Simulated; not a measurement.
Records of electronic-structure calculations.

```
! title: Blue phosphorene bilayer (AB) in a perpendicular field
! method: plane-wave DFT, PBE-D3(BJ), built-in PAW (and 9 further levels or steps)
! program: unnamed code
! settings of one run: cutoff 420 eV, 18×18×1 k-mesh, smearing width 0.02585 eV, 2 layers, stack blue phosphorene bilayer (AB)
! cost: 16 runs, 4.9 min in all on 2 threads of Intel Xeon 6975P-C (Granite Rapids), shared host (the runs of this entry)
! notes: The program’s warnings: xc potential rough in thin density. Across the functionals the thickness runs from 7.44 to 7.70 Å; those runs use a coarser k-mesh, so they are to be compared with each other. Semilocal functionals give gaps that are too small, and excitons are not included.
! gap without field: 1.16 eV
! ionisation energy, upper face: 5.62 eV
! electron affinity, upper face: 4.46 eV
! equivalent conductor thickness, atoms held: 7.60 Å
! equivalent conductor thickness, LDA: 7.70 Å
! equivalent conductor thickness, PBE: 7.62 Å
! equivalent conductor thickness, r2SCAN: 7.51 Å
! equivalent conductor thickness, HSE06: 7.44 Å
CELL_PARAMETERS angstrom
3.25726 0.00000 0.00000
-1.62863 2.82087 0.00000
0.00000 0.00000 23.82350
ATOMIC_POSITIONS crystal
P 0.66667 0.33333 0.37778
P 0.33333 0.66667 0.42995
P 0.00000 0.00000 0.57005
P 0.66667 0.33333 0.62222
```

[Logs are printed without paths, hosts, clocks, repeated set-up lines and the standing remarks that a program may print on its own settings, such as how far it seeks lower states.]

[Hosts, paths, dates, database ids (printed as entryN), source tags and the programs' standing remarks are cut or masked in the printed files.]

[Maps of the electrostatic potential energy from the program leave out the sawtooth potential of an applied field or a dipole correction, so their vacuum need not be flat; planar profiles and work functions include it.]
